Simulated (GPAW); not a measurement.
Entries from a set of simulations; values are calculated unless marked as measured.

```xyz
3
Lattice="3.588 0.000 0.000 -1.794 3.107 0.000 0.000 0.000 21.495" Properties=species:S:1:pos:R:3 subject="STM contrast on 2H-TaSeTe monolayer" method="GPAW, PAW setups; slab in vacuum (and 1 further level or step)" program="GPAW 26.7.0" settings_of_one_run="mode pw, cutoff 400 eV, PBE, k mesh (9, 9), fermi-dirac smearing, smearing width 0.05 eV, nbands 160, dipole on, probe 6.8 Å, height 3.5 Å, vac 9 Å, STM (-1.5, 2) V" cost="2 runs, 5.7 min in all on 1 thread of Intel Xeon Platinum 8559C (Emerald Rapids), shared host (the runs of this entry)" notes="The images are of Tersoff-Hamann type: an s-wave tip, no tip-sample forces, heights closer than in a microscope. The relaxation of atoms and cell ran in a fully periodic cell without the dipole layer, so the atoms of this polar layer felt a small spurious field. The cell holds an odd number of electrons, so without spin polarisation it must come out metallic and without a moment, whatever its true state. The layer’s cell and atoms come from the relaxation; spin-orbit coupling and temperature are left out." work_function_upper_and_lower_face="5.160 and 4.921 eV" dipole_along_the_normal="-0.0150 e Å" corrugation_at_minus_1p5_v="0.653 Å" corrugation_at_2_v="0.232 Å"
Te    0.000    2.071    9.000
Ta    0.000    0.000   10.905
Se    0.000    2.071   12.495
```

[Logs are printed without paths, hosts, clocks, repeated set-up lines and the standing remarks that a program may print on its own settings, such as how far it seeks lower states.]

[Hosts, paths, dates, database ids (printed as entryN), source tags and the programs' standing remarks are cut or masked in the printed files.]
